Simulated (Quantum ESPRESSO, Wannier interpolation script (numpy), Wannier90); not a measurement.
# 1T WSSe monolayer: spin Hall conductivity from Wannier functions, part 3 of 3

Aim: the intrinsic spin Hall conductivity of 1T WSSe monolayer and its change with filling.

Quantum ESPRESSO and Wannier90; PBE, plane waves, spinors with spin–orbit coupling; Wannier interpolation.

So far. Step 3 (Relaxation): Over 4 geometries the lattice constant goes from 3.236 to 3.236 Å and the thickness between the outer atoms from 3.32 to 3.32 Å; the total force ends at 0.0027 eV/Å. Step 4 (The state with spin–orbit coupling): The run, held to time reversal, converged; its Fermi energy lies at 2.23 eV on this program's zero.

### Step 10. Berry-phase sums

Level of this step: Wannier interpolation of PBE plane-wave DFT on spinors with spin-orbit coupling, PseudoDojo norm-conserving fully relativistic potentials; rigid bands, intrinsic parts (Wannier interpolation script (numpy)).

Now the model is summed over the zone. Several meshes show the convergence; the finer ones use the symmetry of the state to skip equivalent points.

A script takes Wannier90's subspace and gauge as they are, with no iterations of its own, and reads the exact spin matrices. Pairs of states closer than 0.02 eV are damped in the spin and orbital sums (the key broadening serves the optics alone). Meshes are rounded to multiples of the Wannier mesh, and the results are averaged over the point group, which imposes its zeros and equalities. The cell holds 16.2 Å along the normal, vacuum included. Logs give S/cm of that cell; tables and results give the sheet's conductance, and components with a current or field along the normal have no meaning.

File berry.in:

```
seed = w
model = wannier90
reduce_mesh = true
fermi_energy = 2.23433
temperature = 300
threads = 4
electrons = 18
meshes = 60 60 1  125 125 1  185 185 1
outer_window = -13.45 23.85
frozen_window = -13.45 5.23
broadening = 0.1
plane = -0.5 -0.5 -0.0  1 0 0  0 1 0
plane_points = 61
node_window = 0.2
node_mesh = 14
filled_bands = 18
```

Launch:

```console
$ python berry.py berry.in
```

The program printed:

```text
Wannier interpolation of Berry-phase quantities

 bands 94, functions 28, k-points 25 (5 5 1), neighbours 8
 states in the outer window: 78 to 92; frozen: 22 to 24
 subspace: Omega_I = 33.6475 A^2 [...]; least singular value of the projections 2.11e-01; [...]; share on the trial orbitals 0.9250
 total spread 46.4937 A^2
   n      centre (A)                     spread (A^2)
   1    0.0000    0.0000    7.3278     2.4148
   2    0.0000    0.0000    7.3278     2.4148
   3    0.0000    0.0000    8.1045     1.7768
   4    0.0000    0.0000    8.1045     1.7768
   5    0.0000   -0.0289    8.1127     1.6624
   6    0.0000   -0.0289    8.1127     1.6624
[...]
sums are averaged over 12 operations of the point group (6 with time reversal)
 Fermi level of the model for 18 electrons at 300 K: 2.2882 eV (+54 meV from the typed one)
 model ready after 1 s

 anomalous Hall conductivity at the Fermi level (S/cm)
   mesh            T = 0: yz          zx          xy    |  T: yz          zx          xy       seconds   points summed
   60   60    1          0.0         0.0         0.0  |         0.0         0.0         0.0       1.2      3600
  125  125    1          0.0         0.0         0.0  |         0.0         0.0         0.0       0.6      1625
  185  185    1          0.0         0.0         0.0  |         0.0         0.0         0.0       1.1      3325
 mesh 60 60 1: spin Hall z:xy x:yz y:zx    -168.0      -2.7      -8.4; orbital      -1.6      77.9     954.9; Nernst   0.000   0.000   0.000
 mesh 125 125 1: spin Hall z:xy x:yz y:zx    -149.5      -2.6      -8.7; orbital      28.7      77.8     925.0; Nernst   0.000   0.000   0.000
 mesh 185 185 1: spin Hall z:xy x:yz y:zx    -150.9      -2.6      -8.8; orbital      32.8      77.8     921.4; Nernst   0.000   0.000   0.000
 largest part removed by the averaging on the shifted mesh 60 60 1 (noise of model and mesh): ahc 8, shc 4, ohc 20

 at the Fermi level, T = 300 K: states below 18.000, density of states 1.124 /eV a cell
[...]
plasma energies xx yy zz (eV):    2.241    2.241    0.000
[...]
spin Hall conductivity ((hbar/e) S/cm); rows current, columns field
   x        63.4        0.0        0.0
             0.0      -63.4       -2.6
             0.0        8.8        0.0
   y         0.0      -63.4        2.6
           -63.4        0.0        0.0
            -8.8        0.0        0.0
   z         0.0     -150.9        0.0
           150.9        0.0        0.0
             0.0        0.0        0.0
 orbital (atom-centred) Hall conductivity ((hbar/e) S/cm); rows current, columns field
   x       134.8        0.0        0.0
             0.0     -134.8       77.8
             0.0     -921.4        0.0
   y         0.0     -134.8      -77.8
          -134.8        0.0        0.0
           921.4        0.0        0.0
   z         0.0       32.8        0.0
           -32.8        0.0        0.0
             0.0        0.0        0.0
 Berry curvature dipole D_ab:   0.0000   0.0082   0.0000  -0.0082   0.0000   0.0000   0.0000   0.0000   0.0000

[...]
curvature map on 61 x 61 points: largest |Omega| x y z (A^2)        5.5        5.8     6486.2

 touching points of neighbouring bands within 0.2 eV: 2 found (0 s; the search isn't exhaustive)
    k (fractional)              lower band  E-EF (eV)  Chern number
  -0.0001   0.0001   0.0000       21       0.134 line or unresolved
   0.0000   0.0000   0.0000       19      -0.148 line or unresolved

 hybrid Wannier centres of the lowest 18 bands of the model
   normal  place   least direct gap (eV)   Z2
   b3      0.0          0.032                  0

 done after 6 s
```

Run time: 6.6 s. Hardware: 4 threads of Arm Neoverse V2, shared host; peak memory 0.19 GiB.

Counting electrons on the dense mesh moves the Fermi energy by +54 meV from the typed one; the mesh and smearing of the self-consistent run and the miss of the model all enter. All sums of the script use the moved value.

The model follows the run's bands within 1.5 eV of the Fermi energy to 38 meV r.m.s. and 143 meV at worst, inside the 50 and 400 meV that were set as limits.

On the meshes from coarse to fine the spin Hall component z:xy at 300 K reads -0.701, -0.624 and -0.629 (hbar/e) e²/h. The last step changes it by under 1 %.

The hybrid Wannier centre by k along the second vector; 7 of 18 lines; values in fraction of the first vector:

| k along the second vector | 1 | 2 | 3 | 4 | 5 | 6 | 7 |
| --- | --- | --- | --- | --- | --- | --- | --- |
| 0.00 | 0.002 | 0.002 | 0.065 | 0.065 | 0.297 | 0.297 | 0.337 |
| 0.05 | 0 | 0.129 | 0.147 | 0.298 | 0.301 | 0.337 | 0.338 |
| 0.10 | 0.164 | 0.174 | 0.305 | 0.305 | 0.335 | 0.338 | 0.389 |
| 0.15 | 0.175 | 0.182 | 0.307 | 0.316 | 0.332 | 0.337 | 0.364 |
| 0.20 | 0.179 | 0.188 | 0.295 | 0.32 | 0.327 | 0.338 | 0.344 |
| 0.25 | 0.155 | 0.181 | 0.255 | 0.264 | 0.321 | 0.325 | 0.339 |
| 0.30 | 0.134 | 0.234 | 0.241 | 0.287 | 0.322 | 0.334 | 0.336 |
| 0.35 | 0.224 | 0.245 | 0.273 | 0.282 | 0.333 | 0.335 | 0.349 |
| 0.40 | 0.23 | 0.258 | 0.277 | 0.287 | 0.335 | 0.339 | 0.344 |
| 0.45 | 0.239 | 0.268 | 0.284 | 0.294 | 0.339 | 0.343 | 0.345 |
| 0.50 | 0.262 | 0.262 | 0.293 | 0.293 | 0.342 | 0.342 | 0.405 |
| 0.55 | 0.239 | 0.268 | 0.284 | 0.294 | 0.339 | 0.343 | 0.345 |
| 0.60 | 0.230 | 0.258 | 0.277 | 0.287 | 0.335 | 0.339 | 0.344 |
| 0.65 | 0.224 | 0.245 | 0.273 | 0.282 | 0.333 | 0.335 | 0.349 |
| 0.70 | 0.134 | 0.234 | 0.241 | 0.287 | 0.322 | 0.334 | 0.336 |
| 0.75 | 0.155 | 0.181 | 0.255 | 0.264 | 0.321 | 0.325 | 0.339 |
| 0.80 | 0.179 | 0.188 | 0.295 | 0.32 | 0.327 | 0.338 | 0.344 |
| 0.85 | 0.175 | 0.182 | 0.307 | 0.316 | 0.332 | 0.337 | 0.364 |
| 0.90 | 0.164 | 0.174 | 0.305 | 0.305 | 0.335 | 0.338 | 0.389 |
| 0.95 | 0 | 0.129 | 0.147 | 0.298 | 0.301 | 0.337 | 0.338 |
| 1.00 | 0.002 | 0.002 | 0.065 | 0.065 | 0.297 | 0.297 | 0.337 |

The lowest 18 bands of the model come within 32 meV of the next, too close against the model's miss for its index to be trusted.

T = 300 K, mesh [185, 185, 1]. Spin Hall conductivity, z:xy against shift of the Fermi energy, zero at the neutral filling:

| shift of the Fermi energy (eV) | spin Hall conductivity, z:xy ((hbar/e) e²/h) |
| --- | --- |
| -1.50 | -0.243 |
| -1.40 | -0.335 |
| -1.30 | -0.607 |
| -1.20 | -0.951 |
| -1.10 | -1.17 |
| -1.00 | -1.10 |
| -0.90 | -0.736 |
| -0.80 | -0.683 |
| -0.65 | -0.523 |
| -0.55 | -0.541 |
| -0.45 | -0.579 |
| -0.35 | -0.611 |
| -0.25 | -0.637 |
| -0.15 | -0.639 |
| -0.05 | -0.637 |
| 0.00 | -0.629 |
| 0.05 | -0.71 |
| 0.15 | -0.735 |
| 0.25 | -0.202 |
| 0.35 | -0.321 |
| 0.45 | -1.01 |
| 0.55 | -0.685 |
| 0.65 | 0.161 |
| 0.80 | 0.851 |
| 0.90 | 0.999 |
| 1.00 | 0.906 |
| 1.10 | 0.775 |
| 1.20 | 0.692 |
| 1.30 | 0.793 |
| 1.40 | 0.844 |
| 1.50 | 0.506 |

Sign(Ω) log10(1 + |Ω|/Å²), Ω along z of the filled states over k along [1.0, 0.0, 0.0] and k along [0.0, 1.0, 0.0].

Ten even steps from '_' (-2.04) to '@' (2.04), each cell a mean:
```
++========----__::----========++++++++++****@@##**++++++++++
++++======----::::::----======++++++++++++++####**++++++++++
++++++======--::::::::--======++++++++++++++++++++++++++++++
++++++++++====--::--::::--====++++++++++++++**++++++++++++++
********++++====--::::::--====++++**********##++++++++**##**
@@######****++++==--::::::--==++++****####%%@@##**++++**##@@
############****++==--------==++****##########****++++++++**
****######**####**++==========++**############****++++++++++
++********########**++==++++++++++**########******++++++++++
++++++++++**********++====++++====++**********++++++++++++++
++++++++++++++++++++++====++==++====++++++++++++++++++++++++
========================++++==++==++++======================
==============----------==++++====++++==----------==========
==========------::::::::--==========++==--::::::::--------==
==========----::::::::::::--==++++++++++==--::::--::::::----
--========----::::::::::----==++********++==----::::::::::::
__::--====--::__..::::----====++**######**++====----::::::__
--::--========::----------====++++**######**++++====--------
==============--==============++++**####**##**++++==========
==============================++++++**########**++++++======
==========--::::==============++++++****######****++++++====
==========--::__----==========++++++++****##@@****++++++++==
```
Columns: k along [1.0, 0.0, 0.0] from -0.5 to 0.5; rows upwards: k along [0.0, 1.0, 0.0] from -0.5 to 0.5.

### Step 11. Size in conductance quanta

The log gives -150.9 (ħ/e) × S/cm for a cell 16.16 Å high. A sheet's conductance is that value times the height: -150.9 S/cm × 16.16×10⁻⁸ cm = -2.439×10⁻⁵ S. One quantum is e²/h = 3.874×10⁻⁵ S, so the sheet carries -0.629 (ħ/e) × e²/h, whatever the vacuum.

### Step 12. What came out

* spin Hall conductivity z:xy (spin:current,field) at 300 K: -0.629 (hbar/e) e²/h
* Wannier functions: 28, miss along the path 38 meV r.m.s. near the Fermi energy

In words: The spin Hall conductivity z:xy is -0.629 (hbar/e) e²/h. The curvature is concentrated in small spots (up to 6486 Å² on the map), which is why the sums need dense meshes. Only the intrinsic part is computed; wherever there are carriers, scattering adds side-jump and skew parts of either sign.

[Logs and program files are shortened in this print: banners, set-up blocks, solver, clock and traceback lines can be left out without a mark of their own.]

[Logs are printed without paths, hosts, clocks, repeated set-up lines and the standing remarks that a program may print on its own settings, such as how far it seeks lower states.]

[Hosts, paths, dates, database ids (printed as entryN), source tags and the programs' standing remarks are cut or masked in the printed files.]

[Where a cell is said to come from a database of computed structures, the database is the Materials Project.]

[Lattice constants of own cells that a recipe calls measured were typed without a cited source.]

[This study's Quantum ESPRESSO runs used version 7.5.]
